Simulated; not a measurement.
Computed results, one entry a study.

```xyz
8
Lattice="3.046 3.046 0.000 -3.046 3.046 0.000 0.000 0.000 12.194" Properties=species:S:1:pos:R:3 pbc="T T T" subject="(PbSe)3(SnTe)1 [001] superlattice, started as rocksalt type: phonons and vibrational spectra" method="DFT LDA, scalar-relativistic, plane waves, PAW" program="unnamed code" settings_of_one_run="cutoff 420 eV, 8×8×4 k-mesh, Methfessel-Paxton occupations, smearing width 0.15 eV" cost="4 runs, 5.1 min in all on 8 threads of Arm Neoverse V2, shared host (the runs of this entry)" notes="The structure was built from a prototype and need not be the compound’s stable phase. With no gap, or one that is small against the smearing, the frequencies hang on the k mesh and the smearing, most of all near Kohn anomalies. A semilocal functional can close a gap that the real compound would have, so the metallic treatment may be an artefact of the level. Spin-orbit coupling is left out, which can matter for the heavy elements here. The starting cell was built on a prototype and not taken from a measurement, so the phase need not exist. These are harmonic frequencies at zero temperature: anharmonic shifts, linewidths and thermal expansion are left out." space_group_after_relaxation_within_0p01_a="P4/mmm" volume_per_atom="28.3 Å³" electronic_character="no gap on this mesh" highest_optical_mode_at_the_zone_centre_no_lo_to_term="130 cm⁻¹" lowest_optical_zone_centre_mode="-27.0 cm⁻¹" imaginary_modes_at_gamma_the_only_wavevector_solved="yes"
Pb    0.000    0.000    0.081
Pb    0.000    3.046    3.049
Pb    0.000    0.000    6.016
Se    0.000    3.046   -0.029
Se    3.046    3.046    3.049
Se    0.000    3.046    6.126
Sn    0.000    3.046    9.146
Te    3.046    3.046    9.146
```

[Logs are printed without paths, hosts, clocks, repeated set-up lines and the standing remarks that a program may print on its own settings, such as how far it seeks lower states.]

[Hosts, paths, dates, database ids (printed as entryN), source tags and the programs' standing remarks are cut or masked in the printed files.]
